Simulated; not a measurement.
# The stack of blue phosphorene under 1T-ZrO2, shifted by a third of the diagonal between two gates, part 3 of 3

How do the bands of the stack of blue phosphorene under 1T-ZrO2, shifted by a third of the diagonal follow a displacement field between two gates?

Plane-wave DFT, LDA, built-in PAW (the session's first sound run).

So far, gap on the k-mesh (eV): step 3 (gated layer, displacement field 0, start network) 1.79; step 4 (displacement field 1.81 V/nm) 1.79; step 5 (displacement field -1.81 V/nm) 1.80; step 6 (displacement field 3.62 V/nm) 1.79; step 7 (displacement field -3.62 V/nm) 1.80.

## (8) Gated layer, displacement field 5.43 V/nm

Contents of input.yaml:

```yaml
crystal:
  lattice:
    - [3.2359223237, 0.0, 0.0]
    - [-1.6179611619, 2.802390937, 0.0]
    - [0.0, 0.0, 42.6664823135]
  atoms:
    - { symbol: P, position: [0.6666666667, 0.3333333333, 0.4312518633] }
    - { symbol: P, position: [0.3333333333, 0.6666666667, 0.4601533139] }
    - { symbol: O, position: [0.0, 0.0, 0.5246257728] }
    - { symbol: Zr, position: [0.3333333333, 0.6666666667, 0.5466055998] }
    - { symbol: O, position: [0.6666666667, 0.3333333333, 0.5687481367] }
  periodic: [true, true, false]
  symmetry: { detect: true }
kpoints:
  mp_grid: { grid: [54, 54, 1] }
  band_path:
    path: [[0, 0, 0], [0.5, 0, 0], [0.33333333, 0.33333333, 0], [0, 0, 0]]
    npoints: 16
hamiltonian:
  xc: lda
scf:
  occupations: { method: fermi_dirac, width: 0.02585 }
  convergence: { dr2_threshold: 1.0e-10 }
output:
  forces: true
  eigenvalues: true
  dos: { projected: true, e_range: [-3, 3], de: 0.01 }
  write_potential: true
  write_density: true
  volumetric_format: npy
  elf: true
external_charges:
  - { charge: 0, barrier: 10, axis: 3, height: 28.766, sigma: 0.25 }
  - { charge: -0.027205, axis: 3, height: 30.266, sigma: 0.5 }
  - { charge: 0, barrier: 10, axis: 3, height: 13.9, sigma: 0.25 }
  - { charge: 0.027205, axis: 3, height: 12.4, sigma: 0.5 }
```

The run is started by

```console
dft run input.yaml --threads 4 --pin off --max-ram 6144MiB --backend cpu --events-out ev --progress --plain --runs-dir out
```

Numbers of over 12 decimals in the logs are rounded to 6 here.

The log of the run:

```text
[...]
Crystal: 5 atoms, lattice volume = 386.913 Å³
Basis set: ecut = 420 eV, 7703 PW (Γ)
Bands: 22, of which v1, the nominal top of the filled ones, is band 17 counted from 1 (16 counted from 0)
Symmetry: 6 space group operations
[...]
k-points: 271 of 2916 (time reversal used)
[...]
--- Band table (eV; the first three rows and the last of 271) ---
  k-point 0: bands = [... 13 lower, -8.3182, -7.0324, -6.9389, -6.9389, -3.5189, -3.5189, -2.9001, -2.8832, ... 1 higher]
  k-point 1: bands = [... 13 lower, -8.3235, -7.0341, -6.9895, -6.9532, -3.5162, -3.5103, -2.9033, -2.8648, ... 1 higher]
  k-point 2: bands = [... 13 lower, -8.3392, -7.1573, -7.0144, -6.9951, -3.5086, -3.4849, -2.9533, -2.8108, ... 1 higher]
  k-point 270: bands = [... 13 lower, -9.1260, -8.8962, -8.6152, -8.3045, -4.7601, -3.6665, -2.1852, -2.1188, ... 1 higher]
[key lines of the parts left out:]
SCF converged after 14 iterations
Free energy (F): -6644.345554 eV
Fermi energy:    -5.844816 eV
```

Wall time 2 min (4 threads of Arm Neoverse V1, shared host); peak memory 2 GiB.

Running mean over a fixed 2.5 Å (it still follows the layers) of the planar mean; beyond a gate it holds the 10 eV model barrier. Electron's electrostatic potential energy less the Fermi level against z:

z (Å), electron's electrostatic potential energy less the Fermi level (eV) and a bar from the least value:
```
        4       12.8 ########################
        5       12.8 ########################
        6       12.8 ########################
        7       12.8 ########################
        8       12.8 ########################
        9       12.8 ########################
       10       12.8 ########################
       11       12.8 ########################
       12       12.9 ########################
       13       11.7 #######################
       14        8.3 ###################
       15        5.0 ################
       16        4.4 ################
       17        1.4 #############
       18       -5.1 ######
       19      -10.3 #
       20       -5.2 ######
       21       -0.2 ###########
       22       -3.9 #######
       23      -11.2 
       24       -9.0 ##
       25        0.0 ###########
       26        6.0 #################
       27        7.1 ##################
       28        9.6 #####################
       29       14.1 #########################
       30       18.1 #############################
       31       18.8 ##############################
       32       18.9 ##############################
       33       18.9 ##############################
       34       18.9 ##############################
       35       18.9 ##############################
       36       18.9 ##############################
       37       18.9 ##############################
       38       18.9 ##############################
       39       18.9 ##############################
```

The gap, the smaller of path and mesh, is 1.779 eV.

## (9) The series together

This step: plane-wave DFT, LDA, built-in PAW; response to a displacement field between two gates.

The potential behind each gate is read from every run and counted from the uncharged case.

This step gave:

```yaml
electrostatic_distance_between_the_gates: 11.12 Å
geometric_distance_between_the_gates: 17.87 Å
```

Electron's potential behind the upper gate less behind the lower, less the value without field. Table of step of the electron's potential energy between the gates by displacement field D/eps0:

| displacement field D/eps0 (V/nm) | step of the electron's potential energy between the gates (eV) |
| --- | --- |
| -3.62 | -4.03 |
| -1.81 | -2.01 |
| 0.00 | 0 |
| 1.81 | 2.01 |
| 3.62 | 4.02 |
| 5.43 | 6.03 |

The smaller of the gaps on the path and on the k-mesh, counted as 0 under 0.03 eV. The gap by displacement field D/eps0:

```
displacement field D/eps0 (V/nm)  gap (eV)
                           -3.62      1.80
                           -1.81      1.80
                            0.00      1.79
                            1.81      1.79
                            3.62      1.79
                            5.43      1.78
```

By hand: 5.43 V/nm over the 17.87 Å between the sheets would give 9.70 V in vacuum; the run has 6.03 V, as over 11.11 Å.

## (10) A changed input

This step: plane-wave DFT, LDA, built-in PAW, but for the change named below.

A run with a changed input: it repeats the earlier run at 1.81 V/nm with basis.ecutwfc to 36.7 Ry, scf.mixing.preconditioner to kerker_dos and hamiltonian.dispersion to d3bjatm.

input.yaml, the sections that differ from step 8:

```yaml
hamiltonian:
  xc: lda
  dispersion: d3bjatm
scf:
  occupations: { method: fermi_dirac, width: 0.02585 }
  convergence: { dr2_threshold: 1.0e-10 }
  mixing: { preconditioner: kerker_dos }
output:
  forces: true
  eigenvalues: true
  write_potential: true
  write_density: true
  volumetric_format: npy
external_charges:
  - { charge: 0, barrier: 10, axis: 3, height: 28.766, sigma: 0.25 }
  - { charge: -0.009068, axis: 3, height: 30.266, sigma: 0.5 }
  - { charge: 0, barrier: 10, axis: 3, height: 13.9, sigma: 0.25 }
  - { charge: 0.009068, axis: 3, height: 12.4, sigma: 0.5 }
basis:
  ecutwfc: "36.7 Ry"
# crystal, kpoints: as in step 8
```

The log of the run:

```text
Warning: the engine holds no damping parameters fitted to this dispersion correction and functional, so the run takes those fitted to pbe (hamiltonian.dispersion, under Limitations)
[...]
Crystal: 5 atoms, lattice volume = 386.913 Å³
Basis set: ecut = 499.328938 eV, 9749 PW (Γ)
Bands: 22, of which v1, the nominal top of the filled ones, is band 17 counted from 1 (16 counted from 0)
Symmetry: 6 space group operations
[...]
k-points: 271 of 2916 (time reversal used)
[...]
SCF iter   1: F=—  HF=-6649.739239 eV  |F-HF|=—  |Δ(HF+E_count)|=         —  Δρ=5.84e-2  dr2=1.46e1  ethr=3.10e-3  ⟨swp⟩=16.4  Hψ=62325  notcnv=0
[...]
SCF iter  15: F=-6645.471955 eV  HF=-6645.471955 eV  |F-HF|=2.55e-11  |Δ(HF+E_count)|=  3.64e-12  Δρ=7.34e-8  dr2=6.35e-11  ethr=1.00e-12  ⟨swp⟩=23.8  Hψ=65052  notcnv=0
SCF 1 converged in 15 iterations: F = -6645.471955 eV  dr2 = 6.35e-11
[...]
SCF converged after 15 iterations
Free energy (F): -6645.471955 eV
[...]
Internal energy: -6645.471955 eV  (E = F + TS)
E sigma→0 (E₀):  -6645.471955 eV
Fermi energy:    -5.531906 eV
[...]
--- Forces (eV/Å), atoms and charges each counted from 1 ---
  atom   1  P      0.00000000     0.00000000     0.08987912
  atom   2  P     -0.00000000    -0.00000000     0.07043895
  atom   3  O      0.00000000     0.00000000    -0.09792116
  atom   4  Zr    -0.00000000    -0.00000000     0.04676979
  atom   5  O     -0.00000000    -0.00000000    -0.10934684
  external charge   1     0.00000000     0.00000000     0.00002371
  external charge   2     0.00000000     0.00000000    -0.00082042
  external charge   3     0.00000000     0.00000000    -0.00063885
  external charge   4     0.00000000     0.00000000     0.00082036
  max |Σ_I F_I| component, the external charges' with the atoms': 7.95e-4 eV/Å
--- Band table (eV; the first three rows and the last of 271) ---
  k-point 0: bands = [... 13 lower, -8.3418, -6.7332, -6.6185, -6.6185, -3.5374, -3.5374, -2.5768, -2.5646, ... 1 higher]
  k-point 1: bands = [... 13 lower, -8.3471, -6.7324, -6.6717, -6.6328, -3.5347, -3.5289, -2.5838, -2.5462, ... 1 higher]
  k-point 2: bands = [... 13 lower, -8.3628, -6.8361, -6.7164, -6.6748, -3.5269, -3.5035, -2.6341, -2.4921, ... 1 higher]
  k-point 270: bands = [... 13 lower, -9.1987, -8.8028, -8.2776, -8.1350, -4.4397, -3.6692, -2.1957, -2.1381, ... 1 higher]
```

It took 2.8 min on 4 threads; peak memory 2.5 GiB; 11 min of CPU time.

Numbers from this step:

```yaml
gap_on_the_k_mesh: 1.791 eV
gap_along_the_path: 1.792 eV
smallest_direct_gap_along_the_path: 2.041 eV
gap_the_smaller_of_path_and_mesh: 1.791 eV
potential_beyond_the_upper_barrier_and_gate_less_the_barrier_from_the_fermi_level: 6.565 eV
```

The electronic bands at the labelled points (eV, zero at the Fermi level of the run, which the smearing sets inside the gap):

| point | band 14 | band 15 | band 16 | band 17 | band 18 | band 19 | band 20 | band 21 |
| --- | --- | --- | --- | --- | --- | --- | --- | --- |
| Γ | -2.81 | -1.20 | -1.09 | -1.09 | 1.99 | 1.99 | 2.96 | 2.97 |
| halfway | -3.37 | -2.76 | -2.48 | -0.95 | 1.25 | 2.20 | 3.05 | 3.35 |
| M | -3.44 | -3.30 | -3.03 | -2.27 | 0.92 | 1.80 | 2.65 | 3.02 |
| halfway | -3.73 | -3.50 | -2.98 | -2.27 | 1.65 | 2.33 | 3.03 | 3.29 |
| K | -3.67 | -3.27 | -2.75 | -2.60 | 1.09 | 1.86 | 3.34 | 3.39 |
| halfway | -3.85 | -3.81 | -2.62 | -0.93 | 2.48 | 2.63 | 2.74 | 3.28 |
| Γ | -2.81 | -1.20 | -1.09 | -1.09 | 1.99 | 1.99 | 2.96 | 2.97 |

Force by atom:

```
atom  x (eV/Å)  y (eV/Å)  z (eV/Å)   size
  P1     0.000     0.000     0.090  0.090
  P2     0.000     0.000     0.070  0.070
  O3     0.000     0.000    -0.098  0.098
 Zr4     0.000     0.000     0.047  0.047
  O5     0.000     0.000    -0.109  0.109
```

```
                                                                                quantity  this run  earlier run  difference
                                                                 gap along the path (eV)     1.792        1.792      3.6e-5
                                                 smallest direct gap along the path (eV)     2.041        2.041      1.7e-5
                                                                  gap on the k-mesh (eV)     1.791        1.791      3.5e-5
potential beyond the upper barrier and gate, less the barrier, from the Fermi level (eV)     6.565        6.565     -2.5e-4
```

Nothing in the table moves by 0.01 in its unit. The run took 15 SCF cycles against 14.

The path shows an indirect gap of 1.79 eV (valence top between K and Γ, conduction bottom between Γ and M). The least direct gap is 2.04 eV.

## (11) A changed input: hamiltonian.xc = "revpbe" and basis.xc_grid = 2

Another changed input: it repeats the earlier run at 1.81 V/nm with hamiltonian.xc from lda to revpbe and basis.xc_grid to 2.

input.yaml: that of step 10 with these lines changed.

```diff
@@ -19,4 +19,3 @@
 hamiltonian:
-  xc: lda
-  dispersion: d3bjatm
+  xc: revpbe
 scf:
@@ -24,3 +23,2 @@
   convergence: { dr2_threshold: 1.0e-10 }
-  mixing: { preconditioner: kerker_dos }
 output:
@@ -37,2 +35,2 @@
 basis:
-  ecutwfc: "36.7 Ry"
+  xc_grid: 2
```

The log of the run:

```text
[...]
Crystal: 5 atoms, lattice volume = 386.913 Å³
Basis set: ecut = 420 eV, 7703 PW (Γ), exchange–correlation on 48×48×576 points (8 copies of the dense FFT grid, shifted against one another)
Bands: 22, of which v1, the nominal top of the filled ones, is band 17 counted from 1 (16 counted from 0)
Symmetry: 6 space group operations
[...]
k-points: 271 of 2916 (time reversal used)
[...]
SCF iter   1: F=—  HF=-6851.031002 eV  |F-HF|=—  |Δ(HF+E_count)|=         —  Δρ=6.16e-2  dr2=1.60e1  ethr=3.10e-3  ⟨swp⟩=16.2  Hψ=61636  notcnv=0
[...]
SCF iter  16: F=-6846.622251 eV  HF=-6846.622251 eV  |F-HF|=1.02e-10  |Δ(HF+E_count)|=  1.82e-12  Δρ=3.23e-8  dr2=6.06e-12  ethr=1.00e-12  ⟨swp⟩=11.3  Hψ=43830  notcnv=0
SCF 1 converged in 16 iterations: F = -6846.622251 eV  dr2 = 6.06e-12
[...]
SCF converged after 16 iterations
Free energy (F): -6846.622251 eV
[...]
Internal energy: -6846.622251 eV  (E = F + TS)
E sigma→0 (E₀):  -6846.622251 eV
Fermi energy:    -5.152059 eV
[...]
--- Forces (eV/Å), atoms and charges each counted from 1 ---
  atom   1  P      0.00000000     0.00000000    -0.36396805
  atom   2  P      0.00000000    -0.00000000     0.06480576
  atom   3  O      0.00000000     0.00000000    -0.71671150
  atom   4  Zr    -0.00000000    -0.00000000     0.24795832
  atom   5  O      0.00000000    -0.00000000     0.76858564
  external charge   1     0.00000000     0.00000000     0.00003419
  external charge   2     0.00000000     0.00000000    -0.00082063
  external charge   3     0.00000000     0.00000000    -0.00070512
  external charge   4     0.00000000     0.00000000     0.00082019
  max |Σ_I F_I| component, the external charges' with the atoms': 1.21e-6 eV/Å
--- Band table (eV; the first three rows and the last of 271) ---
  k-point 0: bands = [... 13 lower, -7.8831, -6.3716, -6.3073, -6.3073, -2.9853, -2.9853, -2.2150, -2.2150, ... 1 higher]
  k-point 1: bands = [... 13 lower, -7.8882, -6.3770, -6.3533, -6.3216, -2.9826, -2.9769, -2.2251, -2.1965, ... 1 higher]
  k-point 2: bands = [... 13 lower, -7.9034, -6.5196, -6.3637, -6.3571, -2.9748, -2.9521, -2.2674, -2.1420, ... 1 higher]
  k-point 270: bands = [... 13 lower, -8.7406, -8.3853, -7.9933, -7.7868, -4.0075, -3.0651, -1.6438, -1.5882, ... 1 higher]
```

The job ended after 2.2 min (4 threads; peak memory 2 GiB; 8.6 min of CPU time).

Numbers from this step:

```yaml
gap_on_the_k_mesh: 1.925 eV
gap_along_the_path: 1.925 eV
smallest_direct_gap_along_the_path: 2.199 eV
gap_the_smaller_of_path_and_mesh: 1.925 eV
potential_beyond_the_upper_barrier_and_gate_less_the_barrier_from_the_fermi_level: 6.149 eV
```

The electronic bands at the labelled points (eV, zero at the Fermi level of the run, which the smearing sets inside the gap):

| point | band 14 | band 15 | band 16 | band 17 | band 18 | band 19 | band 20 | band 21 |
| --- | --- | --- | --- | --- | --- | --- | --- | --- |
| Γ | -2.73 | -1.22 | -1.16 | -1.16 | 2.17 | 2.17 | 2.94 | 2.94 |
| halfway | -3.28 | -2.67 | -2.55 | -1.02 | 1.30 | 2.39 | 3.20 | 3.53 |
| M | -3.43 | -3.30 | -2.94 | -2.33 | 0.98 | 1.97 | 2.78 | 3.16 |
| halfway | -3.67 | -3.51 | -2.90 | -2.34 | 1.76 | 2.47 | 3.19 | 3.38 |
| K | -3.59 | -3.23 | -2.84 | -2.63 | 1.14 | 2.09 | 3.51 | 3.56 |
| halfway | -3.84 | -3.72 | -2.53 | -1.01 | 2.57 | 2.79 | 2.94 | 3.31 |
| Γ | -2.73 | -1.22 | -1.16 | -1.16 | 2.17 | 2.17 | 2.94 | 2.94 |

Force by atom:

| atom | x (eV/Å) | y (eV/Å) | z (eV/Å) | size |
| --- | --- | --- | --- | --- |
| P1 | 0.000 | 0.000 | -0.364 | 0.364 |
| P2 | 0.000 | 0.000 | 0.065 | 0.065 |
| O3 | 0.000 | 0.000 | -0.717 | 0.717 |
| Zr4 | 0.000 | 0.000 | 0.248 | 0.248 |
| O5 | 0.000 | 0.000 | 0.769 | 0.769 |

```
                                                                                quantity  this run  earlier run  difference
                                                                 gap along the path (eV)     1.925        1.792        0.13
                                                 smallest direct gap along the path (eV)     2.199        2.041        0.16
                                                                  gap on the k-mesh (eV)     1.925        1.791        0.13
potential beyond the upper barrier and gate, less the barrier, from the Fermi level (eV)     6.149        6.565       -0.42
```

What moves beyond 0.01 in its unit (for the dipole 0.5 % and 5e-5 e·Å): potential beyond the upper barrier and gate, less the barrier, from the Fermi level (-0.416 eV), smallest direct gap along the path (+0.158 eV), gap on the k-mesh (+0.134 eV) and gap along the path (+0.132 eV).

## (12) What came out

```yaml
gap_with_uncharged_gates: 1.79 eV
electrostatic_distance_between_the_gates: 11.1 Å
geometric_distance_between_the_gates: 17.9 Å
gap_at_5p43_v_nm: 1.78 eV
```

**Reading.** The gap goes from 1.79 to 1.78 eV at 5.4 V/nm. The layers screen the field: the voltage is that of a vacuum gap 6.7 Å narrower than the real distance. The gates are charged sheets behind model barriers, not atoms. Gaps are the smaller of those on the path and on the mesh; band edges between these points would make them smaller still. Spin-orbit coupling is left out.

[Logs are printed without paths, hosts, clocks, repeated set-up lines and the standing remarks that a program may print on its own settings, such as how far it seeks lower states.]

[Hosts, paths, dates, database ids (printed as entryN), source tags and the programs' standing remarks are cut or masked in the printed files.]

[Maps of the electrostatic potential energy from the program leave out the sawtooth potential of an applied field or a dipole correction, so their vacuum need not be flat; planar profiles and work functions include it.]
